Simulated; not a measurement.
# Simulated STM of Rh(111)-(√3×√3)R30°-Ag surface alloy

What would an STM show on Rh(111)-(√3×√3)R30°-Ag surface alloy at several biases?

Calculated with an electronic-structure code; plane-wave DFT, PBE-D3(BJ), built-in PAW, in the first sound run; inputs show where later runs differ.

## Step 1: The starting structure

The cell holds 12 atoms: 11 Rh and 1 Ag. Cell: a = 4.654 Å, b = 4.654 Å, c = 23.930 Å, α = 90.0°, β = 90.0°, γ = 60.0°. Vacuum lies along c.

## Step 2: Relaxation

The structure is relaxed first, because levels and dipoles at a surface follow the positions of the outer atoms.

input.yaml

```yaml
crystal:
  lattice:
    - [4.6540305113, 0.0, 0.0]
    - [2.3270152556, 4.0305086528, 0.0]
    - [0.0, 0.0, 23.9297930688]
  atoms:
    - { symbol: Rh, position: [0.0, 0.0, 0.3552057461] }
    - { symbol: Rh, position: [0.33333333, 0.33333333, 0.3552057461] }
    - { symbol: Rh, position: [0.66666667, 0.66666667, 0.3552057461] }
    - { symbol: Rh, position: [0.0, 0.66666667, 0.446887735] }
    - { symbol: Rh, position: [0.33333333, 0.0, 0.446887735] }
    - { symbol: Rh, position: [0.66666667, 0.33333333, 0.446887735] }
    - { symbol: Rh, position: [0.0, 0.33333333, 0.5385697239] }
    - { symbol: Rh, position: [0.33333333, 0.66666667, 0.5385697239] }
    - { symbol: Rh, position: [0.66666667, 0.0, 0.5385697239] }
    - { symbol: Rh, position: [0.0, 0.0, 0.6302517128] }
    - { symbol: Rh, position: [0.33333333, 0.33333333, 0.6302517128] }
    - { symbol: Ag, position: [0.66666667, 0.66666667, 0.6447942539] }
kpoints:
  mp_grid: { grid: [7, 7, 1] }
hamiltonian:
  xc: pbe
  dispersion: d3bj
scf:
  occupations: { method: fermi_dirac, width: 0.1 }
  convergence: { dr2_threshold: 1.0e-08 }
efield:
  axis: 3
  dipole_correction: true
  ramp_position: 0.97
  ramp_width: 0.06
relax:
  f_tol: 0.015
  max_steps: 90
  constraints: [{ sites: [0, 1, 2, 3, 4, 5] }]
output:
  write_potential: true
  write_density: true
  volumetric_format: npy
```

Launch:

```
$ dft run input.yaml --threads 4 --pin off --max-ram 6144MiB --backend cpu --events-out ev --progress --plain --runs-dir out
```

Numbers of over 12 decimals in the logs are rounded to 6 here.

The log of the run:

```text
Engine: dft, x86_64-unknown-linux-gnu
Pseudopotentials: kind: paw
Pseudopotential: Rh, paw, valence charge 17, recommended cutoff 420 eV (normal), Rh.paw
Pseudopotential: Ag, paw, valence charge 19, recommended cutoff 420 eV (normal), Ag.paw
Functional definition: PBE
  parameter kappa = 0.804
  parameter beta = 0.066725
  exchange = pbe_x(kappa = kappa, mu = beta*pi^2/3)
  correlation = pbe_c(beta = beta)
Crystal: 12 atoms, lattice volume = 448.878 Å³
Basis set: ecut = 420 eV, 8797 PW (Γ), exchange–correlation on 64×64×320 points (8 copies of the dense FFT grid, shifted against one another)
Bands: 124, of which v1, the nominal top of the filled ones, is band 103 counted from 1 (102 counted from 0)
Symmetry: 6 space group operations
Space group: P31m (ITA 157), of the structure as read, at distance tolerance 7.7e-5 Å
k-points: 8 of 49 (time reversal used)
Non-local potential: Rh, projectors of the file, l = 0: 3, l = 1: 2, l = 2: 2, l = 3: 1
Non-local potential: Ag, projectors of the file, l = 0: 3, l = 1: 2, l = 2: 2, l = 3: 1
PAW form: soft (Blöchl's): semilocal exchange-correlation on the pseudo side does not see the compensation charge
PAW one-centre angular grid: Rh, 590 points (default); XC on 64 Gauss nodes
PAW one-centre angular grid: Ag, 590 points (default); XC on 64 Gauss nodes
Initial density: superposition of atomic densities (neutral atoms: chi_scale 0, normalization atom), corrected by the library's trained network
Initial wavefunctions: pseudopotential atomic-orbital guess
Functional: x = pbe(κ = 0.804, μ = 0.219515), c = pbe(β = 0.066725)
SCF iter   1: F=—  HF=-78023.550295 eV  |F-HF|=—  |Δ(HF+E_count)|=         —  Δρ=1.35e-2  dr2=1.05e1  ethr=1.77e-3  p=0.039 e·Å  D=1.57e-2 V/Å  ΔV_dip=-0.38 eV  dr2_dipole=4.05e0  V_vac-E_F(+/−)=4.69/5.07 eV  ⟨swp⟩=7.9  Hψ=4367  notcnv=0  defer=19
efield: sawtooth ramp at fractional position 0.9700 (set: `efield.ramp_position`, or a place that a band, a saddle search or an elastic batch's reference lends), width 0.0600; the density the first Hamiltonian is built on has a dipole p = 0.039 e·Å; the dipole correction subtracts the counter field D = 1.57e-2 V/Å, which shifts the + side's vacuum level by -0.38 eV against the − side's; the planar-averaged density in the ramp window peaks in size at 1.3e-5 e/Å³
preconditioner: auto → LDOS  [metal: Δε(μ)=0.065 eV  Ē_g=5.690 eV  σ=0.100 eV  W_gap=0.16  n_scr=96 (ndim 8)  ℏωp=18.4 eV  f_vac=0.573  D(μ)=18.79/eV (n_scr^D=152)  β→1.0]
SCF iter   2: F=—  HF=-78023.471536 eV  |F-HF|=—  |Δ(HF+E_count)|=   7.88e-2  Δρ=3.87e-3  dr2=2.43e-1  ethr=1.77e-3  p=0.017 e·Å  D=6.70e-3 V/Å  ΔV_dip=-0.16 eV  dr2_dipole=8.79e-2  V_vac-E_F(+/−)=5.01/5.17 eV  ⟨swp⟩=2.0  Hψ=1162  notcnv=0  defer=34
SCF iter   3: F=—  HF=-78023.474764 eV  |F-HF|=—  |Δ(HF+E_count)|=   3.23e-3  Δρ=1.40e-3  dr2=1.02e-2  ethr=1.18e-4  p=0.017 e·Å  D=7.02e-3 V/Å  ΔV_dip=-0.17 eV  dr2_dipole=3.08e-5  V_vac-E_F(+/−)=4.99/5.16 eV  ⟨swp⟩=1.9  Hψ=1057  notcnv=0  defer=34
SCF iter   4: F=—  HF=-78023.473329 eV  |F-HF|=—  |Δ(HF+E_count)|=   1.44e-3  Δρ=3.57e-4  dr2=1.57e-3  ethr=4.96e-6  p=0.016 e·Å  D=6.43e-3 V/Å  ΔV_dip=-0.15 eV  dr2_dipole=4.43e-6  V_vac-E_F(+/−)=5.01/5.17 eV  ⟨swp⟩=2.2  Hψ=1631  notcnv=0  defer=34
SCF iter   5: F=—  HF=-78023.473482 eV  |F-HF|=—  |Δ(HF+E_count)|=   1.53e-4  Δρ=1.56e-4  dr2=1.37e-4  ethr=7.63e-7  p=0.015 e·Å  D=6.17e-3 V/Å  ΔV_dip=-0.15 eV  dr2_dipole=9.03e-8  V_vac-E_F(+/−)=5.02/5.17 eV  ⟨swp⟩=1.6  Hψ=1164  notcnv=0  defer=34
SCF iter   6: F=—  HF=-78023.473478 eV  |F-HF|=—  |Δ(HF+E_count)|=   4.09e-6  Δρ=4.72e-5  dr2=1.93e-5  ethr=6.67e-8  p=0.015 e·Å  D=6.00e-3 V/Å  ΔV_dip=-0.14 eV  dr2_dipole=3.03e-6  V_vac-E_F(+/−)=5.02/5.17 eV  ⟨swp⟩=2.2  Hψ=1405  notcnv=0  defer=34
SCF iter   7: F=—  HF=-78023.473471 eV  |F-HF|=—  |Δ(HF+E_count)|=   6.68e-6  Δρ=1.63e-5  dr2=2.54e-6  ethr=9.37e-9  p=0.015 e·Å  D=5.97e-3 V/Å  ΔV_dip=-0.14 eV  dr2_dipole=2.45e-9  V_vac-E_F(+/−)=5.02/5.16 eV  ⟨swp⟩=2.0  Hψ=1378  notcnv=0  defer=34
SCF iter   8: F=—  HF=-78023.474016 eV  |F-HF|=—  |Δ(HF+E_count)|=   5.44e-4  Δρ=6.57e-6  dr2=2.72e-7  ethr=1.23e-9  p=0.015 e·Å  D=5.98e-3 V/Å  ΔV_dip=-0.14 eV  dr2_dipole=9.21e-9  V_vac-E_F(+/−)=5.02/5.16 eV  ⟨swp⟩=2.6  Hψ=1653  notcnv=0  defer=34
SCF iter   9: F=—  HF=-78023.474016 eV  |F-HF|=—  |Δ(HF+E_count)|=   1.78e-7  Δρ=1.72e-6  dr2=3.39e-8  ethr=1.32e-10  p=0.015 e·Å  D=5.97e-3 V/Å  ΔV_dip=-0.14 eV  dr2_dipole=7.22e-9  V_vac-E_F(+/−)=5.02/5.16 eV  ⟨swp⟩=2.2  Hψ=1444  notcnv=0  defer=34
SCF iter  10: F=-78023.474016 eV  HF=-78023.474016 eV  |F-HF|=4.50e-9  |Δ(HF+E_count)|=   7.31e-8  Δρ=5.40e-7  dr2=4.51e-9  ethr=4.85e-12  p=0.015 e·Å  D=5.97e-3 V/Å  ΔV_dip=-0.14 eV  dr2_dipole=9.02e-10  V_vac-E_F(+/−)=5.02/5.16 eV  ⟨swp⟩=9.8  Hψ=6804  notcnv=0
SCF 1 converged in 10 iterations: F = -78023.474016 eV  dr2 = 4.51e-9
  greatest PAW one-centre occupation: 1.000 electrons in one spin orbital (limit 2), on the Ag atom at site 11 (counted from 0), in its partial waves of l = 0
relax step   1: F+E_penalty+E_count = -78023.47401582 eV  Δ(F+E_penalty+E_count) = +0.000e0 eV  max|allowed force component| = 3.135e-1 eV/Å  Δτ_max = 0.0000 Å  (10 SCF iters, accepted)
Initial density: handed on by an earlier stage of this run
Initial wavefunctions: those handed on with the density
iter 1 solved again at ethr=1.44e-3 eV; its pass at ethr=3.10e-3 eV (dr2=2.96e0 eV) is discarded
SCF iter   1: F=—  HF=-78023.552860 eV  |F-HF|=—  |Δ(HF+E_count)|=         —  Δρ=1.17e-2  dr2=2.57e0  ethr=1.44e-3  p=0.015 e·Å  D=5.97e-3 V/Å  ΔV_dip=-0.14 eV  dr2_dipole=8.62e-1  V_vac-E_F(+/−)=5.00/5.14 eV  ⟨swp⟩=1.0  Hψ=3240  notcnv=0  defer=31
efield: sawtooth ramp at fractional position 0.9700 (set: `efield.ramp_position`, or a place that a band, a saddle search or an elastic batch's reference lends), width 0.0600; the density the first Hamiltonian is built on has a dipole p = 0.015 e·Å; the dipole correction subtracts the counter field D = 5.97e-3 V/Å, which shifts the + side's vacuum level by -0.14 eV against the − side's; the planar-averaged density in the ramp window peaks in size at 3.9e-6 e/Å³
preconditioner: auto → LDOS  [metal: Δε(μ)=0.051 eV  Ē_g=5.784 eV  σ=0.100 eV  W_gap=0.13  n_scr=96 (ndim 8)  ℏωp=18.4 eV  f_vac=0.577  D(μ)=18.31/eV (n_scr^D=140)  β→1.0]
SCF iter   2: F=—  HF=-78023.518233 eV  |F-HF|=—  |Δ(HF+E_count)|=   3.46e-2  Δρ=4.75e-3  dr2=8.87e-2  ethr=1.25e-3  p=0.012 e·Å  D=5.00e-3 V/Å  ΔV_dip=-0.12 eV  dr2_dipole=1.57e-3  V_vac-E_F(+/−)=5.04/5.16 eV  ⟨swp⟩=2.2  Hψ=1080  notcnv=0  defer=31
[...]
SCF iter   9: F=-78023.513650 eV  HF=-78023.513650 eV  |F-HF|=1.01e-7  |Δ(HF+E_count)|=   2.64e-7  Δρ=1.13e-6  dr2=9.06e-9  ethr=4.85e-12  p=0.017 e·Å  D=6.85e-3 V/Å  ΔV_dip=-0.16 eV  dr2_dipole=2.42e-10  V_vac-E_F(+/−)=5.00/5.16 eV  ⟨swp⟩=8.4  Hψ=7334  notcnv=0
SCF 3 converged in 9 iterations: F = -78023.513650 eV  dr2 = 9.06e-9
relax step   3: F+E_penalty+E_count = -78023.51364996 eV  Δ(F+E_penalty+E_count) = -1.346e-2 eV  max|allowed force component| = 4.513e-2 eV/Å  Δτ_max = 0.0752 Å  (9 SCF iters, accepted)
[...]
relax step   4: F+E_penalty+E_count = -78023.51410717 eV  Δ(F+E_penalty+E_count) = -4.572e-4 eV  max|allowed force component| = 1.904e-2 eV/Å  Δτ_max = 0.0042 Å  (7 SCF iters, accepted)
SCF iter   1: F=—  HF=-78023.513650 eV  |F-HF|=—  |Δ(HF+E_count)|=         —  Δρ=3.16e-4  dr2=6.89e-4  ethr=2.51e-6  p=0.017 e·Å  D=6.92e-3 V/Å  ΔV_dip=-0.17 eV  dr2_dipole=1.41e-4  V_vac-E_F(+/−)=4.99/5.16 eV  ⟨swp⟩=2.2  Hψ=1806  notcnv=0  defer=31
efield: sawtooth ramp at fractional position 0.9700 (set: `efield.ramp_position`, or a place that a band, a saddle search or an elastic batch's reference lends), width 0.0600; the density the first Hamiltonian is built on has a dipole p = 0.017 e·Å; the dipole correction subtracts the counter field D = 6.92e-3 V/Å, which shifts the + side's vacuum level by -0.17 eV against the − side's; the planar-averaged density in the ramp window peaks in size at 2.7e-6 e/Å³
preconditioner: auto → LDOS  [metal: Δε(μ)=0.023 eV  Ē_g=5.745 eV  σ=0.100 eV  W_gap=0.06  n_scr=96 (ndim 8)  ℏωp=18.4 eV  f_vac=0.576  D(μ)=18.70/eV (n_scr^D=140)  β→1.0]
SCF iter   2: F=—  HF=-78023.513625 eV  |F-HF|=—  |Δ(HF+E_count)|=   2.46e-5  Δρ=1.66e-4  dr2=1.16e-4  ethr=3.35e-7  p=0.018 e·Å  D=7.14e-3 V/Å  ΔV_dip=-0.17 eV  dr2_dipole=4.35e-6  V_vac-E_F(+/−)=4.99/5.16 eV  ⟨swp⟩=2.0  Hψ=1858  notcnv=0  defer=31
SCF iter   3: F=—  HF=-78023.513602 eV  |F-HF|=—  |Δ(HF+E_count)|=   2.25e-5  Δρ=5.46e-5  dr2=1.89e-5  ethr=5.61e-8  p=0.017 e·Å  D=6.97e-3 V/Å  ΔV_dip=-0.17 eV  dr2_dipole=1.28e-6  V_vac-E_F(+/−)=4.99/5.16 eV  ⟨swp⟩=3.0  Hψ=1899  notcnv=0  defer=31
SCF iter   4: F=—  HF=-78023.513625 eV  |F-HF|=—  |Δ(HF+E_count)|=   2.20e-5  Δρ=1.52e-5  dr2=2.01e-6  ethr=9.16e-9  p=0.017 e·Å  D=7.01e-3 V/Å  ΔV_dip=-0.17 eV  dr2_dipole=2.47e-8  V_vac-E_F(+/−)=4.99/5.16 eV  ⟨swp⟩=3.0  Hψ=1909  notcnv=0  defer=31
SCF iter   5: F=—  HF=-78023.514174 eV  |F-HF|=—  |Δ(HF+E_count)|=   5.50e-4  Δρ=5.60e-6  dr2=1.91e-7  ethr=9.75e-10  p=0.017 e·Å  D=7.01e-3 V/Å  ΔV_dip=-0.17 eV  dr2_dipole=7.87e-10  V_vac-E_F(+/−)=4.99/5.16 eV  ⟨swp⟩=2.4  Hψ=1744  notcnv=0  defer=31
SCF iter   6: F=—  HF=-78023.514175 eV  |F-HF|=—  |Δ(HF+E_count)|=   9.28e-7  Δρ=2.02e-6  dr2=2.87e-8  ethr=9.25e-11  p=0.017 e·Å  D=7.01e-3 V/Å  ΔV_dip=-0.17 eV  dr2_dipole=1.00e-9  V_vac-E_F(+/−)=4.99/5.16 eV  ⟨swp⟩=2.5  Hψ=1524  notcnv=0  defer=31
SCF iter   7: F=-78023.514175 eV  HF=-78023.514175 eV  |F-HF|=1.10e-8  |Δ(HF+E_count)|=   2.27e-7  Δρ=6.37e-7  dr2=2.30e-9  ethr=4.85e-12  p=0.017 e·Å  D=7.01e-3 V/Å  ΔV_dip=-0.17 eV  dr2_dipole=1.77e-10  V_vac-E_F(+/−)=4.99/5.16 eV  ⟨swp⟩=9.6  Hψ=6840  notcnv=0
SCF 5 converged in 7 iterations: F = -78023.514175 eV  dr2 = 2.30e-9
relax step   5: F+E_penalty+E_count = -78023.51417520 eV  Δ(F+E_penalty+E_count) = -6.803e-5 eV  max|allowed force component| = 6.057e-3 eV/Å  Δτ_max = 0.0053 Å  (7 SCF iters, accepted)
NSCF: frozen V_eff on 8 k-points
the band table was solved once a step of the walk had ended and its energy, with any forces and stress, was formed, with the checks that follow a solve (5012 applications of the Hamiltonian). They found nothing against the state; the energy, forces and stress were not computed again (output.eigenvalues in the input reference)
WARN: The output density's exchange-correlation potential varies sharply where the density is thin. Do not read a vacuum level from v_tot or v_xc, or from such a field of the output density. On a cell that repeats whose density bears no net charge and no dipole along the vacuum's axis use v_es (v_loc + v_h of the components); under efield.dipole_correction with no amplitude use v_es + v_field, which holds any externa [...]
SCF converged after 7 iterations
Free energy (F): -78023.514175 eV
Harris-Foulkes:  -78023.514175 eV  (|F-HF|=1.10e-8)
Internal energy: -78022.895678 eV  (E = F + TS)
E sigma→0 (E₀):  -78023.204927 eV
Entropy (-TS):   -0.618497 eV (-51.541 meV/atom)
Fermi energy:    5.022994 eV
Dipole field:    D = 0.007023 V/Å  (p = 0.017422 e·Å, saw-weighted, corrected)
Work function:   Φ+ = 4.9933 eV   Φ− = 5.1614 eV
Levels:          The Fermi level and band energies are counted from a zero that moves with the ramp; work functions are not
--- Per-component energies (eV) ---
  E_band       = -4596.664413
  E_kinetic    = 6828.535044
  E_local      = -349584.954077  (includes V_loc(G=0)·N_el)
  E_nonlocal   = 3989.636421
  E_hartree    = 170429.182081
  E_xc         = -2619.269350
  E_vxc        = -3290.013191  (∫ρ·V_xc dr)
  E_paw        = -43361.111784  (= ΣΔE_a)
  E_vpaw       = -3398.440388  (= ΣTr[D̂ρ^β])
  E_aug_tail   = 0.009684  (compensation charges beyond the density's cutoff)
  E_efield     = 0.000061  (sawtooth field / dipole correction)
  E_vefield    = 0.187082  (∫n·V_field dr)
  E_ewald      = 136300.852014
  E_disp       = -5.775773  (pairwise vdW)
  E_smearing   = -0.618497  (= −TS)
  E_closure    = 0.000000  (closes the sum)
  Σ components = -78023.514175   (vs F -78023.514175, Δ=0.00e0)
--- Forces (eV/Å), atoms counted from 1 ---
  atom   1  Rh     0.00000000    -0.00000000     0.14956829
  atom   2  Rh     0.00000000    -0.00000000     0.14956829
  atom   3  Rh     0.00000000    -0.00000000     0.35369479
  atom   4  Rh     0.00831991     0.00000000    -0.21807981
  atom   5  Rh    -0.00415995     0.00720525    -0.21807981
  atom   6  Rh    -0.00415995    -0.00720525    -0.21807981
  atom   7  Rh     0.00302872    -0.00524590    -0.00314314
  atom   8  Rh    -0.00605744    -0.00000000    -0.00314314
  atom   9  Rh     0.00302872     0.00524590    -0.00314314
  atom  10  Rh    -0.00000000     0.00000000     0.00554167
  atom  11  Rh    -0.00000000    -0.00000000     0.00554167
  atom  12  Ag    -0.00000000     0.00000000    -0.00025670
  max |Σ_I F_I| component: 1.08e-5 eV/Å
--- Band table (eV; the first three rows and the last of 8) ---
  k-point 0: bands = [... 99 lower, 4.3039, 4.7294, 4.7294, 4.8929, 4.9651, 5.0302, 5.2453, 5.2453, ... 17 higher]
  k-point 1: bands = [... 99 lower, 4.3817, 4.4886, 4.5947, 4.7645, 4.9387, 5.0035, 5.2454, 5.2774, ... 17 higher]
  k-point 2: bands = [... 99 lower, 4.4966, 4.6284, 4.8086, 4.9152, 5.1338, 5.2352, 5.2911, 5.4130, ... 17 higher]
  k-point 7: bands = [... 99 lower, 4.7246, 4.7389, 4.8037, 4.8997, 4.9730, 5.0776, 5.1248, 5.1904, ... 17 higher]
--- Relaxed structure (5 steps of the walk, 5 accepted, 0 SCFs on fresh bases) ---
  F+E_penalty+E_count = -78023.51417520 eV   max|allowed force component| = 6.057e-3 eV/Å
  atoms:
    - { symbol: Rh, position: [0.0, 0.0, 0.3552057461] }
    - { symbol: Rh, position: [0.333333, 0.333333, 0.3552057461] }
    - { symbol: Rh, position: [0.666667, 0.666667, 0.3552057461] }
    - { symbol: Rh, position: [1.6666666935449825e-9, 0.666667, 0.446887735] }
    - { symbol: Rh, position: [0.333333, 1.6666666750412655e-9, 0.446887735] }
    - { symbol: Rh, position: [0.666667, 0.333333, 0.446887735] }
    - { symbol: Rh, position: [-0.00370835, 0.337042, 0.537001] }
    - { symbol: Rh, position: [0.337042, 0.666667, 0.537001] }
    - { symbol: Rh, position: [0.666667, -0.00370835, 0.537001] }
    - { symbol: Rh, position: [-1.2744476610541015e-18, 1.2744476610495395e-18, 0.626903] }
    - { symbol: Rh, position: [0.333333, 0.333333, 0.626903] }
    - { symbol: Ag, position: [0.666667, 0.666667, 0.646265] }
```

Wall time 53 s (4 threads of Intel Xeon Platinum 8259CL at 2.50GHz (Skylake/Cascade Lake), shared host); peak memory 1.5 GiB.

Step by step:

```csv
step,energy less that of the first step (eV),largest force component (eV/Å)
1,0.0000,0.3135
2,-0.0262,0.1713
3,-0.0396,0.0451
4,-0.0401,0.0190
5,-0.0402,0.0061
```

Forces are held to the 6 operations that the run works with; a distortion that breaks them can't arise in this run.

The atoms that moved most (Å):

| atom | dx | dy | dz | length |
| --- | --- | --- | --- | --- |
| Rh11 | 0.000 | 0.000 | -0.080 | 0.080 |
| Rh10 | 0.000 | 0.000 | -0.080 | 0.080 |
| Rh7 | -0.009 | 0.015 | -0.038 | 0.041 |
| Rh9 | -0.009 | -0.015 | -0.038 | 0.041 |
| Rh8 | 0.017 | 0.000 | -0.038 | 0.041 |
| Ag12 | 0.000 | 0.000 | 0.035 | 0.035 |

Numbers from this step:

```
energy at zero smearing        : -78023.2049 eV
work function, upper face      : 4.993 eV
work function, lower face      : 5.161 eV
dipole along the normal        : 0.01742 e·Å
step between the vacuum levels : -0.1681 eV
```

The relaxation took 5 steps and lowered the energy by 0.040 eV; the largest force on the free atoms ends at 0.0061 eV/Å.

The work function of the upper face is 4.99 eV.

[end of part 1 of 3]

[Logs are printed without paths, hosts, clocks, repeated set-up lines and the standing remarks that a program may print on its own settings, such as how far it seeks lower states.]

[Hosts, paths, dates, database ids (printed as entryN), source tags and the programs' standing remarks are cut or masked in the printed files.]
